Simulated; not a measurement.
# Photoemission of amorphous ZrO2, part 6 of 7

How wide do site differences make the core lines of amorphous ZrO2?

DFT, PBEsol, plane-wave PAW, default files, scalar-relativistic.

So far. Step 5 (Dynamics at 300 K): Beyond half the shortest lattice vector, 4.1 Å, g(r) counts periodic images.

## (7) Valence states

First the ground state, then the DOS by atom and shell, which the cross sections turn into spectra.

File input.yaml:

```yaml
crystal:
  lattice:
    - [8.1976756588, 0.0, 0.0]
    - [0.0, 8.1976756588, 0.0]
    - [0.0, 0.0, 8.1976756588]
  atoms:
    - { symbol: Zr, position: [0.3113031813, 0.3058336097, 0.5035188731] }
    - { symbol: Zr, position: [0.3730545093, 0.8000729879, 0.5645092744] }
    - { symbol: Zr, position: [1.004148251, 0.4027429337, 0.9827529652] }
    - { symbol: Zr, position: [0.6283896, 0.8529537294, 0.877895611] }
    - { symbol: Zr, position: [0.8473780011, 0.7591496313, 0.550399292] }
    - { symbol: Zr, position: [0.5961454815, 0.9657002568, 0.2996136314] }
    - { symbol: Zr, position: [0.4547384561, 0.4960483048, 0.7966291301] }
    - { symbol: Zr, position: [0.7090738685, 0.4269826251, 0.3718208703] }
    - { symbol: Zr, position: [0.3536845932, 0.1467194922, 0.937346648] }
    - { symbol: Zr, position: [0.7418413914, 0.1589236521, 0.6625216067] }
    - { symbol: Zr, position: [0.1030602914, 0.7876879047, -0.1504440007] }
    - { symbol: Zr, position: [0.3514219792, 0.5718575383, 0.1589105556] }
    - { symbol: Zr, position: [0.906532393, 0.7178698971, 0.1725635601] }
    - { symbol: Zr, position: [0.1645696444, 0.0359439173, 0.2715467165] }
    - { symbol: O, position: [0.1194787345, 0.7965761098, 0.6065400039] }
    - { symbol: O, position: [0.4490057235, 0.3613631491, 1.0066663339] }
    - { symbol: O, position: [0.1125916965, 0.5693465959, 0.1986752823] }
    - { symbol: O, position: [0.7326370636, -0.0965884191, 0.0983088011] }
    - { symbol: O, position: [0.2156757505, 0.5657571147, 0.906941443] }
    - { symbol: O, position: [0.578748444, 0.341407509, 0.6232013701] }
    - { symbol: O, position: [0.1403624692, 0.2079255488, 1.0654446335] }
    - { symbol: O, position: [1.0940269976, -0.1140879236, 0.0714658311] }
    - { symbol: O, position: [0.4084622312, 0.0385186604, 0.1529042247] }
    - { symbol: O, position: [0.3502700984, 0.8965448585, 0.8123746118] }
    - { symbol: O, position: [0.7229213, 0.1773675214, 0.3878457319] }
    - { symbol: O, position: [0.8576604808, 0.9143406807, 0.757202654] }
    - { symbol: O, position: [0.3260391871, 0.5555324371, 0.5882650204] }
    - { symbol: O, position: [0.8682491201, 0.5198444474, 0.5298600427] }
    - { symbol: O, position: [0.6288092512, 0.9302875188, 0.5477820716] }
    - { symbol: O, position: [0.2804090268, 0.2803142399, 0.7433335123] }
    - { symbol: O, position: [0.7077578971, 0.7037319154, 0.3378377684] }
    - { symbol: O, position: [0.5112834674, 0.6667255625, 0.9943298431] }
    - { symbol: O, position: [-0.034235035, 0.8867167444, 0.3575126699] }
    - { symbol: O, position: [-0.1066664682, 0.2826252285, 0.8066455377] }
    - { symbol: O, position: [1.1114782468, 0.2396778296, 0.390323784] }
    - { symbol: O, position: [0.3903085656, 0.7707583421, 0.3171572003] }
    - { symbol: O, position: [0.3515270929, 0.0512071914, 0.4568334789] }
    - { symbol: O, position: [0.5912184171, 0.0971820973, 0.8453986056] }
    - { symbol: O, position: [0.4566683237, 0.4192034391, 0.3244586906] }
    - { symbol: O, position: [0.9086608707, 0.6466630707, -0.0750137865] }
    - { symbol: O, position: [0.8297109835, 0.4496950213, 0.1590069038] }
    - { symbol: O, position: [0.6009327213, 0.6784848431, 0.6938348062] }
kpoints:
  mp_grid: { grid: [2, 2, 2] }
scf:
  occupations: { method: fermi_dirac, width: 0.03 }
  n_extra_bands: 29
hamiltonian:
  xc: pbesol
  pseudopotentials: { kind: paw }
output:
  forces: true
  efg: { contact_densities: true }
  dos:
    projected:
      site_lists:
        Zr: [0, 1, 2, 3, 4, 5, 6, 7, 8, 9, 10, 11, 12, 13]
        O: [14, 15, 16, 17, 18, 19, 20, 21, 22, 23, 24, 25, 26, 27, 28, 29, 30, 31, 32, 33, 34, 35, 36, 37, 38, 39, 40, 41]
    de: 0.05
    e_range: [-30, 12]
    method: { smearing: { sigma: 0.15, scheme: gaussian } }
```

Run with:

```bash
$ dft run input.yaml --threads 8 --pin off --max-ram 40960MiB --backend cuda --events-out ev --progress --plain --runs-dir out
```

Numbers of over 12 decimals in the logs are rounded to 6 here.

The program printed:

```text
[...]
Zr: output.efg is read without spin–orbit coupling, which moves field gradients at and beside such atoms by some per cent and up to a factor of two; PAW files take it under magnetization.noncollinear and magnetization.spin_orbit
[...]
Crystal: 42 atoms, lattice volume = 550.899 Å³
Basis set: ecut = 420 eV, 10827 PW (Γ), exchange–correlation on 120×120×120 points (8 copies of the dense FFT grid, shifted against one another)
Bands: 197, of which v1, the nominal top of the filled ones, is band 168 counted from 1 (167 counted from 0)
Symmetry: 1 space group operations
[...]
k-points: 8
[...]
SCF iter   1: F=—  HF=-73570.457113 eV  |F-HF|=—  |Δ(HF+E_count)|=         —  Δρ=1.65e-2  dr2=1.28e0  ethr=1.77e-3  ⟨swp⟩=5.0  Hψ=5818  notcnv=0  defer=34
[...]
SCF iter   6: F=—  HF=-73570.167897 eV  |F-HF|=—  |Δ(HF+E_count)|=   9.58e-4  Δρ=8.01e-5  dr2=4.13e-5  ethr=6.43e-8  ⟨swp⟩=2.0  Hψ=2086  notcnv=0  defer=188
[...]
SCF iter   9: F=—  HF=-73570.168272 eV  |F-HF|=—  |Δ(HF+E_count)|=   2.02e-6  Δρ=7.72e-6  dr2=3.72e-7  ethr=4.64e-10  ⟨swp⟩=2.0  Hψ=2088  notcnv=0  defer=188
[...]
SCF iter  11: F=-73570.168272 eV  HF=-73570.168272 eV  |F-HF|=1.15e-8  |Δ(HF+E_count)|=   5.38e-8  Δρ=1.50e-6  dr2=1.71e-8  ethr=2.98e-11  ⟨swp⟩=4.0  Hψ=4318  notcnv=0
SCF 1 converged in 11 iterations: F = -73570.168272 eV  dr2 = 1.71e-8
[...]
SCF converged after 11 iterations
Free energy (F): -73570.168272 eV
[...]
```

Wall time 4 s (1 × NVIDIA GB200 with 8 threads of Arm Neoverse V2, shared host); peak memory 1.5 GiB.

A gap read on the k-mesh alone can miss the band edges.

Numbers from this step:

```
gap on the k-mesh                              : 3.475 eV
zero of energy                                 : valence-band maximum
share of occupied states in no projected shell : 0.0046 of the occupied states in the window
```

The DOS has structure finer than the step of the table below, so its rows give means over 1 eV, whole bins alone (the curve runs from -28.2 to 5.32 eV). Peaks (eV: height): total -25.5: 101, -16.0: 39.7, -0.6: 42.5; O 2p -0.6: 39.1; Zr 4d -16.1: 4.49, -4.2: 9.50; Zr 5s -25.8: 0.517, -16.5: 2.27, -4.6: 1.00; Zr 5p -15.7: 2.12, -1.9: 0.524.

DOS against E, zero at the valence-band maximum; means over each step; values in states/eV/cell:

```
E (eV)    total     O 2p   Zr 4d    Zr 5s    Zr 5p     O 2s   Zr 4p
   -27   0.0407  0.00104  2.8e-4   2.0e-4        0  0.00273  0.0364
   -26     52.1     1.16   0.320    0.308        0     1.94    48.3
   -25     31.9    0.760  0.0887   0.0560        0    0.230    30.7
   -24        0        0       0        0        0        0       0
   -23        0        0       0        0        0        0       0
   -22        0        0       0        0        0        0       0
   -21        0        0       0        0        0        0       0
   -20        0        0       0        0        0        0       0
   -19        0        0       0        0        0        0       0
   -18  0.01000        0  1.4e-4  0.00329   7.8e-5  0.00645       0
   -17     7.13   0.0321   0.519     1.22    0.225     5.13       0
   -16     35.2   0.0974    3.79     1.38     1.59     28.3       0
   -15     13.7   0.0314    1.03    0.286    0.957     11.3       0
   -14        0        0       0        0        0        0       0
   -13        0        0       0        0        0        0       0
   -12        0        0       0        0        0        0       0
   -11        0        0       0        0        0        0       0
   -10        0        0       0        0        0        0       0
    -9        0        0       0        0        0        0       0
    -8        0        0       0        0        0        0       0
    -7        0        0       0        0        0        0       0
    -6        0        0       0        0        0        0       0
    -5     5.47     3.65    1.46    0.257   0.0391   0.0409       0
    -4     33.2     22.9    8.70    0.871    0.335    0.256       0
    -3     35.4     26.5    7.16    0.720    0.438    0.321       0
    -2     37.9     31.2    4.90    0.548    0.484    0.363       0
    -1     40.5     36.2    2.95    0.252    0.379    0.283       0
     0     15.6     14.5   0.710   0.0470   0.0954   0.0778       0
     1        0        0       0        0        0        0       0
     2        0        0       0        0        0        0       0
     3    0.818    0.106   0.673   0.0142  0.00122  0.00995       0
     4     20.3     2.51    16.6    0.424   0.0254    0.302       0
```

Simulated valence spectra by photon energy, shown to 13 eV, since a deeper line would dwarf them at some energies; the 100 % can be that line's tail at the edge; this run's widths, added to any smearing of the DOS itself: Gaussian 0.45 eV, Lorentzian 0.05 eV. Intensity against binding energy, zero at the valence-band maximum; values in % of the maximum within 13 eV:

```
binding energy (eV)  21.2 eV   60 eV  1486.7 eV  5414.7 eV  9251.7 eV
               -1.0    0.618   0.602      0.433      0.503      0.516
               -0.5     2.33    2.36       1.25       1.15       1.09
                0.0     34.8    36.2       15.9       12.5       11.2
                0.5     91.2    93.8       43.9       35.8       32.7
                1.0     99.6    99.0       55.6       49.3       46.8
                1.5     97.4    92.5       63.8       61.5       61.0
                2.0     97.6    88.1       73.2       74.2       75.4
                2.5     95.3    81.0       80.2       82.3       84.1
                3.0     92.8    73.6       86.6       87.8       88.1
                3.5     96.3    71.6       97.5       96.6       94.7
                4.0     93.0    66.1       99.2       99.9       99.5
                4.5     62.4    43.7       68.9       75.4       80.9
                5.0     9.38    6.62       10.5       12.4       14.0
                5.5    0.864   0.652       1.01       1.28       1.39
                6.0    0.448   0.352      0.582      0.824      0.897
                6.5    0.296   0.240      0.440      0.690      0.759
                7.0    0.215   0.179      0.373      0.639      0.710
                7.5    0.165   0.142      0.341      0.625      0.701
                8.0    0.131   0.117      0.328      0.636      0.717
                8.5    0.107  0.0993      0.327      0.663      0.752
                9.0   0.0897  0.0870      0.338      0.706      0.804
                9.5   0.0762  0.0783      0.358      0.766      0.875
               10.0   0.0656  0.0725      0.389      0.845      0.968
               10.5   0.0571  0.0692      0.432      0.949       1.09
               11.0   0.0502  0.0682      0.493       1.09       1.25
               11.5        -  0.0700      0.579       1.27       1.47
               12.0        -  0.0752      0.702       1.54       1.77
               12.5        -  0.0859      0.889       1.93       2.22
```

Maxima picked by a test of local sharpness, so broad peaks and shoulders can be missing; peaks within 0.45 eV of a curve's cut are left out. Valence peaks, by row:

```
photon energy (eV)  binding energy (eV)  height (% of the maximum within 13 eV)  main shell  its share (%)
              21.2                3.601                                   96.71        O 2p          62.83
              21.2                1.901                                   97.85        O 2p           79.7
              21.2                1.151                                     100        O 2p          86.33
                60                25.55                                   54.19       Zr 4p          85.63
                60                 15.9                                   46.75        O 2s          96.61
                60               0.7507                                     100        O 2p          98.87
              1487                25.55                                    3439       Zr 4p          99.01
              1487                 15.9                                   610.4        O 2s          93.23
              1487                3.801                                     100       Zr 4d           74.6
              5415                25.55                                   10539       Zr 4p          99.34
              5415                 15.9                                    1221        O 2s          94.31
              5415                4.001                                     100       Zr 4d          56.98
              9252                25.55                                   12130       Zr 4p          99.31
              9252                 15.9                                    1404        O 2s          93.53
              9252                4.101                                     100       Zr 5s          46.01
              9252                2.851                                   88.46       Zr 5s           42.7
```

The intensity has structure finer than the step of the table below, so its rows give means over 2 eV, whole bins alone (the curve runs from -28.2 to 1.42 eV). Peaks (eV: height): Zr L-beta2 -16.0: 31.1, -3.5: 100.0; O K -1.1: 99.9; O K, E along x -1.1: 105; O K, E along y -1.1: 98.7; O K, E along z -0.9: 97.1.

Shapes are the site's partial DOS without matrix elements, which overweights lines from ligand s bands. The intensity by emission energy less the core level's binding energy, zero at the valence-band maximum; means over each step; values in % of the unpolarised maximum:

```
emission energy less the core level's binding energy (eV)  Zr L-beta2     O K  O K, E along x  O K, E along y  O K, E along z
                                                      -26        2.49    2.44            2.26            2.38            2.67
                                                      -24        1.40   0.348           0.291           0.363           0.389
                                                      -22        1.19  0.0382          0.0369          0.0382          0.0394
                                                      -20        2.14  0.0372          0.0367          0.0372          0.0377
                                                      -18        8.03  0.0619          0.0606          0.0624          0.0628
                                                      -16        26.5   0.251           0.238           0.238           0.276
                                                      -14        9.53  0.0930          0.0927          0.0917          0.0945
                                                      -12        3.36   0.111           0.111           0.111           0.111
                                                      -10        3.43   0.181           0.181           0.181           0.180
                                                       -8        6.18   0.365           0.366           0.366           0.364
                                                       -6        22.4    2.65            2.66            2.74            2.56
                                                       -4        85.4    55.6            55.6            55.2            56.0
                                                       -2        74.9    89.6            90.2            90.4            88.2
                                                        0        27.3    47.9            47.5            47.7            48.6
```

Window up to 5.3 eV. Shell moments, by row:

```
element  shell  occupied states an atom  centre of occupied part (eV)  rms width of occupied part (eV)  centre up to the window's top (eV)  rms width up to the window's top (eV)
      O     2s                    1.723                        -15.95                            3.136                               -15.6                                  4.099
      O     2p                    4.893                        -2.485                            3.086                              -2.184                                  3.342
     Zr     5s                   0.4248                        -10.89                            7.511                               -8.66                                  8.823
     Zr     4p                    5.651                        -25.63                           0.3089                              -25.63                                 0.3089
     Zr     5p                   0.3243                        -10.53                            6.576                              -10.34                                   6.75
     Zr     4d                    2.259                        -5.442                            5.491                             0.02814                                  6.213
```

Recipe: projected DOS times atomic cross section and asymmetry factor (linear light, 10° from the polarisation), occupied states only, Fermi edge at 77 K, a Lorentzian width of 0.05 eV growing by 0 eV per eV of binding energy, and a resolution of 0.45 eV. Curves are cut 10 eV under the photon energy, above any shell that the free atom's threshold puts out of reach, or at the lower edge of the window: 11.2 eV at 21.2 eV, 28.2 eV at 60 eV, 28.2 eV at 1486.7 eV, 28.2 eV at 5414.7 eV and 28.2 eV at 9251.7 eV. Matrix elements of the solid and inelastic losses aren't modelled, nor non-dipole terms, which matter above 3 keV.

How the area divides among the shells (%):

```
shell  21.2 eV  60 eV  1486.7 eV  5414.7 eV  9251.7 eV
 O 2s      0.0   14.6       19.6       14.7       14.6
 O 2p     75.2   74.2        1.9        0.3        0.2
Zr 5s      0.0    0.1        0.6        1.3        2.1
Zr 4p      0.0    9.2       72.0       81.9       82.0
Zr 4d     24.7    1.9        5.7        1.6        0.9
```

Cross sections used, in Mb an electron:

```
shell  21.2 eV  60 eV  1486.7 eV  5414.7 eV  9251.7 eV
 O 2s        -   0.41     9.4e-4     2.4e-5     4.8e-6
 O 2p      2.7   0.89     6.3e-5     4.6e-7     5.3e-8
Zr 5s    0.033  0.028     2.2e-4     1.8e-5     5.6e-6
Zr 4p        -   0.21     0.0024     1.1e-4     2.3e-5
Zr 4d      5.5  0.081     5.6e-4     6.9e-6     8.7e-7
```

The largest force component on a free atom is 0.017 eV/Å, so the atoms are at rest for these settings too.

(Part 6 of 7 ends here.)

[Logs are printed without paths, hosts, clocks, repeated set-up lines and the standing remarks that a program may print on its own settings, such as how far it seeks lower states.]

[Hosts, paths, dates, database ids (printed as entryN), source tags and the programs' standing remarks are cut or masked in the printed files.]

[Maps of the electrostatic potential energy from the program leave out the sawtooth potential of an applied field or a dipole correction, so their vacuum need not be flat; work functions include it.]
